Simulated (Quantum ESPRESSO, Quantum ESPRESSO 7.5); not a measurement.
## 2H-WS2, 1 layer: k-mesh convergence

Wanted: the cheapest sound input for 2H-WS2, 1 layer, from a series that sets result against time.

Main program and level: Quantum ESPRESSO 7.5; plane-wave DFT, PBE, GBRV ultrasoft pseudopotentials.

## 1. The structure

The cell holds 3 atoms: 2 S and 1 W. Its edges and angles: a = 3.180 Å, b = 3.180 Å, c = 20.476 Å, α = 90.0°, β = 90.0°, γ = 120.0°. It derives from WS2. Vacuum lies along c.

Structure file:

```cif
data_structure
_symmetry_space_group_name_H-M 'P 1'
_symmetry_Int_Tables_number 1
_cell_length_a 3.1800
_cell_length_b 3.1800
_cell_length_c 20.4756
_cell_angle_alpha 90.000
_cell_angle_beta 90.000
_cell_angle_gamma 120.000
_cell_volume 179.32
loop_
_atom_site_label
_atom_site_type_symbol
_atom_site_fract_x
_atom_site_fract_y
_atom_site_fract_z
_atom_site_occupancy
S1 S 0.33333 0.66667 0.91513 1
W2 W 0.00000 0.00000 0.00000 1
S3 S 0.33333 0.66667 0.08487 1
```

## 2. Self-consistent run: 23×23×1 points

The first run is the reference of the series.

Input file c0.in:

```
&control
  prefix = 'c0'
  outdir = './out'
  pseudo_dir = './pseudo'
  calculation = 'scf'
  tprnfor = .true.
/
&system
  ibrav = 0
  nat = 3
  ntyp = 2
  ecutwfc = 40
  ecutrho = 200
  occupations = 'smearing'
  smearing = 'fd'
  degauss = 0.004
  assume_isolated = 'esm'
  esm_bc = 'bc1'
/
&electrons
  conv_thr = 1e-07
  mixing_beta = 0.4
  electron_maxstep = 120
  mixing_mode = 'local-TF'
/
ATOMIC_SPECIES
  S   32.0600  s_pbe_v1.4.uspp.F.UPF
  W   183.8400  w_pbe_v1.2.uspp.F.UPF
CELL_PARAMETERS angstrom
  3.18000000000000 0.00000000000000 0.00000000000000
  -1.59000000000000 2.75396078403451 0.00000000000000
  0.00000000000000 0.00000000000000 20.47562023241895
ATOMIC_POSITIONS crystal
  S   0.333333333333 0.666666666667 -0.084872159988
  W   0.000000000000 0.000000000000 0.000000000000
  S   0.333333333333 0.666666666667 0.084872159988
K_POINTS automatic
  23 23 1 0 0 0
```

Run with:

```sh
OMP_NUM_THREADS=1 mpirun -n 4 pw.x -nk 4 -in c0.in > c0.out
```

The program printed:

```text
Program PWSCF v.7.5 starts
[citation notice left out]

     Parallel version (MPI & OpenMP), running on       4 processor cores
     Number of MPI processes:                 4
     Threads/MPI process:                     1

     MPI processes distributed on     1 nodes
[...]
Current dimensions of program PWSCF are:
     Max number of different atomic species (ntypx) = 10
     Max number of k-points (npk) =  40000
     Max angular momentum in pseudopotentials (lmaxx) =  4
     Message from routine setup:
     using ibrav=0 with symmetry is DISCOURAGED, use correct ibrav instead

     K-points division:     npool     =       4
     Subspace diagonalization in iterative solution of the eigenvalue problem:
     a serial algorithm will be used

     G-vector sticks info
     --------------------
     sticks:   dense  smooth     PW     G-vecs:    dense   smooth      PW
     Sum         499     397    121                57961    41207    7071

     Using Slab Decomposition

     bravais-lattice index     =            0
     lattice parameter (alat)  =       6.0093  a.u.
     unit-cell volume          =    1210.0924 (a.u.)^3
     number of atoms/cell      =            3
     number of atomic types    =            2
     number of electrons       =        26.00
     number of Kohn-Sham states=           17
     kinetic-energy cutoff     =      40.0000  Ry
     charge density cutoff     =     200.0000  Ry
     scf convergence threshold =      1.0E-07
     mixing beta               =       0.4000
     number of iterations used =            8  local-TF  mixing
     Exchange-correlation= SLA  PW   PBE  PBE
                           (   1   4   3   4   0   0   0)

     Effective Screening Medium Method
     =================================
     Boundary Conditions: Vacuum-Slab-Vacuum
     total charge in unit cell        =   0.0000
     grid points for fit at edges     =        4

     celldm(1)=   6.009329  celldm(2)=   0.000000  celldm(3)=   0.000000
     celldm(4)=   0.000000  celldm(5)=   0.000000  celldm(6)=   0.000000

     crystal axes: (cart. coord. in units of alat)
               a(1) = (   1.000000   0.000000   0.000000 )
               a(2) = (  -0.500000   0.866025   0.000000 )
               a(3) = (   0.000000   0.000000   6.438874 )

     reciprocal axes: (cart. coord. in units 2 pi/alat)
               b(1) = (  1.000000  0.577350 -0.000000 )
               b(2) = (  0.000000  1.154701  0.000000 )
               b(3) = (  0.000000 -0.000000  0.155307 )

     PseudoPot. # 1 for S  read from file:
     ./pseudo/s_pbe_v1.4.uspp.F.UPF
     Pseudo is Ultrasoft + core correction, Zval =  6.0
     Generated by new atomic code, or converted to UPF format
     Using radial grid of  907 points,  6 beta functions with:
                l(1) =   0
                l(2) =   0
                l(3) =   1
                l(4) =   1
                l(5) =   2
                l(6) =   2
     Q(r) pseudized with  8 coefficients,  rinner =    1.300   1.300   1.300
                                                       1.300   1.300

     PseudoPot. # 2 for W  read from file:
     ./pseudo/w_pbe_v1.2.uspp.F.UPF
     Pseudo is Ultrasoft + core correction, Zval = 14.0
     Generated by new atomic code, or converted to UPF format
     Using radial grid of  923 points,  8 beta functions with:
                l(1) =   0
                l(2) =   0
                l(3) =   0
                l(4) =   1
                l(5) =   1
                l(6) =   2
                l(7) =   2
                l(8) =   3
     Q(r) pseudized with  6 coefficients,  rinner =    1.350   1.350   1.350
                                                       1.350   1.350   1.350
                                                       1.350

     atomic species   valence    mass     pseudopotential
     S                 6.00    32.06000     S ( 1.00)
     W                14.00   183.84000     W ( 1.00)

     12 Sym. Ops. (no inversion) found

   Cartesian axes

     site n.     atom                  positions (alat units)
         1        S      tau(   1) = (  -0.0000000   0.5773503  -0.5464812  )
         2        W      tau(   2) = (   0.0000000   0.0000000   0.0000000  )
         3        S      tau(   3) = (  -0.0000000   0.5773503   0.5464812  )

     number of k points=    56  Fermi-Dirac smearing, width (Ry)=  0.0040
                       cart. coord. in units 2pi/alat
        k(    1) = (   0.0000000   0.0000000   0.0000000), wk =   0.0037807
        k(    2) = (   0.0000000   0.0502044   0.0000000), wk =   0.0226843
        k(    3) = (   0.0000000   0.1004087   0.0000000), wk =   0.0226843
        k(    4) = (   0.0000000   0.1506131   0.0000000), wk =   0.0226843
        k(    5) = (   0.0000000   0.2008175   0.0000000), wk =   0.0226843
        k(    6) = (   0.0000000   0.2510219   0.0000000), wk =   0.0226843
        k(    7) = (   0.0000000   0.3012262   0.0000000), wk =   0.0226843
        k(    8) = (   0.0000000   0.3514306   0.0000000), wk =   0.0226843
        k(    9) = (   0.0000000   0.4016350   0.0000000), wk =   0.0226843
        k(   10) = (   0.0000000   0.4518393   0.0000000), wk =   0.0226843
[...]
k(   56) = (   0.3043478   0.5773503   0.0000000), wk =   0.0226843

     Dense  grid:    57961 G-vectors     FFT dimensions: (  27,  27, 180)

     Smooth grid:    41207 G-vectors     FFT dimensions: (  25,  25, 160)

     Estimated max dynamical RAM per process >     150.13 MB

     Estimated total dynamical RAM >     558.07 MB

     Initial potential from superposition of free atoms

     starting charge      25.8996, renormalised to      26.0000

     negative rho (up, down):  6.619E-02 0.000E+00
     Starting wfcs are   21 randomized atomic wfcs

     total cpu time spent up to now is        3.2 secs

     per-process dynamical memory:    65.0 Mb

     Self-consistent Calculation

     iteration #  1     ecut=    40.00 Ry     beta= 0.40
     Davidson diagonalization with overlap
     ethr =  1.00E-02,  avg # of iterations =  2.0

     Threshold (ethr) on eigenvalues was too large:
     Diagonalizing with lowered threshold

     Davidson diagonalization with overlap
     ethr =  4.32E-04,  avg # of iterations =  6.2

     negative rho (up, down):  6.561E-02 0.000E+00

     total cpu time spent up to now is        7.6 secs

     total energy              =    -207.48419583 Ry
     estimated scf accuracy    <       0.10669236 Ry

     iteration #  2     ecut=    40.00 Ry     beta= 0.40
[...]
negative rho (up, down):  6.605E-02 0.000E+00

[...]
total energy              =    -207.47399215 Ry
     estimated scf accuracy    <       0.04429877 Ry

     iteration #  3     ecut=    40.00 Ry     beta= 0.40
[...]
negative rho (up, down):  6.943E-02 0.000E+00

[...]
total energy              =    -207.47205840 Ry
     estimated scf accuracy    <       0.01777081 Ry

     iteration #  4     ecut=    40.00 Ry     beta= 0.40
[...]
negative rho (up, down):  6.924E-02 0.000E+00

[...]
total energy              =    -207.47883951 Ry
     estimated scf accuracy    <       0.00291584 Ry

     iteration #  5     ecut=    40.00 Ry     beta= 0.40
[...]
negative rho (up, down):  6.850E-02 0.000E+00

[...]
total energy              =    -207.48189498 Ry
     estimated scf accuracy    <       0.00373095 Ry

     iteration #  6     ecut=    40.00 Ry     beta= 0.40
[...]
negative rho (up, down):  6.834E-02 0.000E+00

[...]
total energy              =    -207.48302118 Ry
     estimated scf accuracy    <       0.00150110 Ry

     iteration #  7     ecut=    40.00 Ry     beta= 0.40
[...]
negative rho (up, down):  6.822E-02 0.000E+00

[...]
total energy              =    -207.48293254 Ry
     estimated scf accuracy    <       0.00298818 Ry

     iteration #  8     ecut=    40.00 Ry     beta= 0.40
[...]
negative rho (up, down):  6.821E-02 0.000E+00

[...]
total energy              =    -207.48227477 Ry
     estimated scf accuracy    <       0.00154231 Ry

     iteration #  9     ecut=    40.00 Ry     beta= 0.40
[...]
negative rho (up, down):  6.837E-02 0.000E+00

[...]
total energy              =    -207.48263847 Ry
     estimated scf accuracy    <       0.00077196 Ry

     iteration # 10     ecut=    40.00 Ry     beta= 0.40
[...]
negative rho (up, down):  6.910E-02 0.000E+00

[...]
total energy              =    -207.48234487 Ry
     estimated scf accuracy    <       0.00022294 Ry

     iteration # 11     ecut=    40.00 Ry     beta= 0.40
[...]
negative rho (up, down):  6.889E-02 0.000E+00

[...]
total energy              =    -207.48243178 Ry
     estimated scf accuracy    <       0.00045233 Ry

     iteration # 12     ecut=    40.00 Ry     beta= 0.40
[...]
negative rho (up, down):  6.926E-02 0.000E+00

[...]
total energy              =    -207.48197867 Ry
     estimated scf accuracy    <       0.00031351 Ry

     iteration # 13     ecut=    40.00 Ry     beta= 0.40
[...]
negative rho (up, down):  6.903E-02 0.000E+00

[...]
total energy              =    -207.48207632 Ry
     estimated scf accuracy    <       0.00016801 Ry

     iteration # 14     ecut=    40.00 Ry     beta= 0.40
[...]
negative rho (up, down):  6.902E-02 0.000E+00

[...]
total energy              =    -207.48197540 Ry
     estimated scf accuracy    <       0.00003076 Ry

[...]
iteration # 19     ecut=    40.00 Ry     beta= 0.40
[...]
negative rho (up, down):  6.898E-02 0.000E+00

[...]
total energy              =    -207.48197331 Ry
     estimated scf accuracy    <       0.00000465 Ry

     iteration # 20     ecut=    40.00 Ry     beta= 0.40
[...]
negative rho (up, down):  6.898E-02 0.000E+00

[...]
total energy              =    -207.48197393 Ry
     estimated scf accuracy    <       0.00000428 Ry

     iteration # 21     ecut=    40.00 Ry     beta= 0.40
[...]
negative rho (up, down):  6.897E-02 0.000E+00

[...]
total energy              =    -207.48197394 Ry
     estimated scf accuracy    <       0.00000486 Ry

     iteration # 22     ecut=    40.00 Ry     beta= 0.40
[...]
negative rho (up, down):  6.897E-02 0.000E+00

[...]
total energy              =    -207.48197608 Ry
     estimated scf accuracy    <       0.00000149 Ry

     iteration # 23     ecut=    40.00 Ry     beta= 0.40
[...]
negative rho (up, down):  6.896E-02 0.000E+00

[...]
total energy              =    -207.48197345 Ry
     estimated scf accuracy    <       0.00000048 Ry

     iteration # 24     ecut=    40.00 Ry     beta= 0.40
[...]
negative rho (up, down):  6.896E-02 0.000E+00

[...]
total energy              =    -207.48197399 Ry
     estimated scf accuracy    <       0.00000011 Ry

     iteration # 25     ecut=    40.00 Ry     beta= 0.40
[...]
negative rho (up, down):  6.896E-02 0.000E+00

[...]
total energy              =    -207.48197272 Ry
     estimated scf accuracy    <       0.00000020 Ry

     iteration # 26     ecut=    40.00 Ry     beta= 0.40
[...]
negative rho (up, down):  6.897E-02 0.000E+00

[...]
End of self-consistent calculation

          k = 0.0000 0.0000 0.0000 (  5081 PWs)   bands (ev):

   -79.8473 -44.0187 -43.8290 -43.8290 -19.7782 -18.6914 -11.7064  -8.0784
    -7.5674  -7.5674  -6.5024  -6.5024  -6.2310  -3.0394  -3.0393  -2.8077
    -2.8077

          k = 0.0000 0.0502 0.0000 (  5095 PWs)   bands (ev):

   -79.8470 -44.0180 -43.8348 -43.8306 -19.7488 -18.6759 -11.6661  -8.1161
    -7.6585  -7.5384  -6.5537  -6.5316  -6.2294  -3.1374  -3.0625  -2.8489
    -2.7605

          k = 0.0000 0.1004 0.0000 (  5109 PWs)   bands (ev):

   -79.8461 -44.0151 -43.8521 -43.8346 -19.6617 -18.6300 -11.5472  -8.2248
    -7.9128  -7.4537  -6.6953  -6.6281  -6.2313  -3.3739  -3.1249  -2.9346
    -2.6322

          k = 0.0000 0.1506 0.0000 (  5143 PWs)   bands (ev):

   -79.8448 -44.0109 -43.8792 -43.8411 -19.5201 -18.5554 -11.3576  -8.3953
    -8.2858  -7.3208  -6.8989  -6.8029  -6.2569  -3.6428  -3.2081  -2.9901
    -2.4551

          k = 0.0000 0.2008 0.0000 (  5155 PWs)   bands (ev):

   -79.8430 -44.0051 -43.9136 -43.8494 -19.3295 -18.4551 -11.1122  -8.7274
    -8.6218  -7.1529  -7.1340  -7.0425  -6.3337  -3.8491  -3.2864  -2.9657
    -2.2639

          k = 0.0000 0.2510 0.0000 (  5145 PWs)   bands (ev):

   -79.8410 -43.9983 -43.9528 -43.8588 -19.0977 -18.3337 -10.8398  -9.1899
    -8.9021  -7.3756  -7.3044  -6.9685  -6.4735  -3.9290  -3.3325  -2.8586
    -2.0855

[...]
the Fermi energy is    -4.8772 ev

!    total energy              =    -207.48196870 Ry
     estimated scf accuracy    <       0.00000003 Ry
     smearing contrib. (-TS)   =      -0.00000001 Ry
     internal energy E=F+TS    =    -207.48196868 Ry

     The total energy is F=E-TS. E is the sum of the following terms:
     one-electron contribution =     726.27911088 Ry
     hartree contribution      =    -368.24350029 Ry
     xc contribution           =     -57.92878499 Ry
     ewald contribution        =    -507.58879429 Ry

     convergence has been achieved in  26 iterations

     negative rho (up, down):  6.897E-02 0.000E+00

     Forces acting on atoms (cartesian axes, Ry/au):

     atom    1 type  1   force =     0.00000000    0.00000000    0.09939093
     atom    2 type  2   force =     0.00000000    0.00000000    0.00000000
     atom    3 type  1   force =     0.00000000    0.00000000   -0.09939093

     Total force =     0.140560     Total SCF correction =     0.000309

[...]
=------------------------------------------------------------------------------=
   JOB DONE.
=------------------------------------------------------------------------------=
[...]
```

The job ended after 69 s (4 MPI ranks of Intel Xeon Platinum 8488C (Sapphire Rapids), shared host; peak memory 0.76 GiB).

This step gave:

| Item | Value |
| --- | --- |
| free energy | -2822.9360 eV |
| Fermi energy | -4.877 eV |
| valence top, on the run's zero | -5.569 eV |
| conduction bottom, on the run's zero | -4.127 eV |
| gap by band count | 1.443 eV |
| vacuum line at the lower end of the cell, over the valence top | 5.569 eV |
| vacuum line at the upper end of the cell, over the valence top | 5.569 eV |

Electrostatic potential energy of an electron; zero at the highest filled level of the SCF mesh. Table of potential energy, planar mean by z:

```
z (Å)  potential energy, planar mean (eV)
-10.0                                5.57
 -9.5                                5.57
 -9.0                                5.57
 -8.5                                5.57
 -8.0                                5.57
 -7.5                                5.57
 -7.0                                5.57
 -6.5                                5.57
 -6.0                                5.57
 -5.5                                5.57
 -5.0                                5.57
 -4.5                                5.56
 -4.0                                5.53
 -3.5                                5.38
 -3.0                                4.64
 -2.5                                1.15
 -2.0                               -9.99
 -1.5                               -11.2
 -1.0                               -3.82
 -0.5                               -8.59
  0.0                               -12.1
  0.5                               -8.59
  1.0                               -3.82
  1.5                               -11.2
  2.0                               -9.99
  2.5                                1.15
  3.0                                4.64
  3.5                                5.38
  4.0                                5.53
  4.5                                5.56
  5.0                                5.57
  5.5                                5.57
  6.0                                5.57
  6.5                                5.57
  7.0                                5.57
  7.5                                5.57
  8.0                                5.57
  8.5                                5.57
  9.0                                5.57
  9.5                                5.57
 10.0                                5.57
```

The program's own clock; routines nest. Time by routine:

```csv
routine,wall time (s),calls
PWSCF,67.87,1
electrons,63.94,1
c_bands,41.42,27
cegterg,31.84,378
h_psi,23.76,1884
vloc_psi,18.8,1884
fftw,17.41,43762
sum_band,10.86,27
mix_rho,5.6,27
newd,4.82,27
calbec,3.47,2318
init_run,2.95,1
h_psi:calbec,2.6,1884
ffts,2.31,2883
```

The vacuum levels are read from the outermost 0.7 Å of the cell on either side.

The run needed 26 iterations to bring the estimated error under 1e-07 Ry; the largest force on any atom, held or free, is 2.56 eV/Å, so this geometry is far from relaxed and its levels are not those of the real material.

Inside the slab this potential holds the local part of the pseudopotentials, which can be repulsive at the nuclei; only its value in the vacuum has a meaning of its own.

(Continued in part 2 of 3.)

[Logs are printed without paths, hosts, clocks, repeated set-up lines and the standing remarks that a program may print on its own settings, such as how far it seeks lower states.]

[Hosts, paths, dates, database ids (printed as entryN), source tags and the programs' standing remarks are cut or masked in the printed files.]

[Maps of the electrostatic potential energy from the unnamed code leave out the sawtooth potential of an applied field or a dipole correction, so their vacuum need not be flat; planar profiles and work functions include it.]
